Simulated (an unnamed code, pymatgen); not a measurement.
**Powder pattern of HfTc3**

Space group P-6m2 (no. 187), a = 2.8904 Å, c = 8.7605 Å.

| site | atom | x | y | z |
| --- | --- | --- | --- | --- |
| 1b | Hf | 0 | 0 | 1/2 |
| 2h | Tc | 1/3 | 2/3 | 0.2313 |
| 1a | Tc | 0 | 0 | 0 |

A made-up structure: cell and coordinates come from a r2SCAN relaxation of a made-up starting structure.

Predict the lines for neutrons of λ = 1 Å, 1° to 60° (lines of intensity 0.1 or more), with no thermal factor.

| 2θ (°) | d (Å) | I | hkl |
| --- | --- | --- | --- |
| 6.544 | 8.7605 | 0.2 | 001 |
| 13.109 | 4.3803 | 0.2 | 002 |
| 19.718 | 2.9202 | 1.6 | 003 |
| 23.045 | 2.5031 | 22.6 | 100 |
| 23.980 | 2.4068 | 1.0 | 101 |
| 26.394 | 2.1901 | 20.8 | 004 |
| 26.602 | 2.1733 | 100.0 | 102 |
| 30.507 | 1.9005 | 2.5 | 103 |
| 33.162 | 1.7521 | 0.8 | 005 |
| 35.317 | 1.6483 | 18.5 | 104 |
| 40.052 | 1.4601 | 0.2 | 006 |
| 40.483 | 1.4452 | 31.4 | 110 |
| 40.771 | 1.4354 | 5.1 | 105 |
| 42.732 | 1.3724 | 0.1 | 112 |
| 45.415 | 1.2952 | 2.0 | 113 |
| 46.712 | 1.2612 | 28.9 | 106 |
| 47.094 | 1.2516 | 6.0 | 200 |
| 47.096 | 1.2515 | 1.2 | 007 |
| 47.601 | 1.2390 | 0.3 | 201 |
| 48.977 | 1.2062 | 40.5 | 114 |
| 49.100 | 1.2034 | 32.8 | 202 |
| 51.525 | 1.1504 | 1.0 | 203 |
| 53.061 | 1.1194 | 4.6 | 107 |
| 53.293 | 1.1149 | 2.2 | 115 |
| 54.335 | 1.0951 | 4.1 | 008 |
| 54.791 | 1.0867 | 8.6 | 204 |
| 58.260 | 1.0271 | 0.7 | 116 |
| 58.807 | 1.0184 | 2.7 | 205 |
| 59.785 | 1.0033 | 6.6 | 108 |

The strongest lines are 102 at 26.60°, 114 at 48.98° and 202 at 49.10°. Calculated with pymatgen: kinematic powder neutron diffraction, constant wavelength, bound coherent scattering lengths of natural elements, Lorentz factor 1/(sin² θ cos θ), nuclear scattering alone.

Intensity goes as |F|² × multiplicity × Lorentz factor, with F = Σ b exp(−B s²) × Σ exp 2πi(hx + ky + lz) over the elements, s = sin θ/λ (b in fm):

| hkl | s (Å⁻¹) | Hf: b·T × phase sum | Tc: b·T × phase sum | abs F | m | L | I |
| --- | --- | --- | --- | --- | --- | --- | --- |
| 102 | 0.230 | 7.70 × (1.00) | 6.80 × (1.97-1.68i) | 24.0 | 12 | 19.4 | 100.0 |
| 105 | 0.348 | 7.70 × (-1.00) | 6.80 × (0.45+0.96i) | 8.0 | 12 | 8.8 | 5.1 |
| 103 | 0.263 | 7.70 × (-1.00) | 6.80 × (1.35-0.60i) | 4.3 | 12 | 15.0 | 2.5 |

For 102, |F| is 85 % of what all atoms in phase would give; for 103 it is 15 %.

Run times and hardware (HfTc3), all on 4 threads of Arm Neoverse V1, shared host:

| program | run | level | atoms | k-mesh | cutoff | wall time |
| --- | --- | --- | --- | --- | --- | --- |
| pymatgen | neutron powder pattern | – | – | – | – | 1.3 s |
| unnamed code | cell relaxation | r2SCAN | 4 | 11×11×3 | 500 eV | 42 s |

[A formula made up here can match a known compound.]
